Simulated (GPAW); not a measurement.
Computed results, one entry a study.

## Work function of CrGe2N4 monolayer at several levels

The cell holds 7 atoms: 4 N, 2 Ge and 1 Cr. Cell: a = 2.929 Å, b = 2.929 Å, c = 23.475 Å, α = 90.0°, β = 90.0°, γ = 120.0°. Vacuum lies along c.

- method: GPAW, PAW setups; slab in vacuum (and 2 further levels or steps)
- program: GPAW 26.7.0
- settings of one run: mode pw, cutoff 500 eV, PBE, k mesh (12, 12), fermi-dirac smearing, smearing width 0.05 eV, nbands 200, dipole on, probe 5.8 Å, vac 8 Å
- cost: 10 runs, 29 min in all on 1 thread of AMD EPYC 7B13 (Zen 3), shared host (the runs of this entry)
- notes: This run has no spin polarisation, although Cr can carry a moment. The runs had no spin polarisation, so a magnetic state, which thin layers of d-metal atoms can have, wasn’t tested. The layer’s cell and atoms come from the relaxation; spin-orbit coupling and temperature are left out.
- work function, upper and lower face: 5.861 and 5.855 eV
- dipole along the normal: 0.0014 e Å, near the numerical noise

With plane waves and PBE the work function is 5.86 eV on the upper face and 5.85 eV on the lower. Over the sound runs of the table the upper face's work function spans 5.713 (RPBE) to 6.454 eV (vdW-DF2).

[Hosts, paths, dates, database ids (printed as entryN), source tags and the programs' standing remarks are cut or masked in the printed files.]
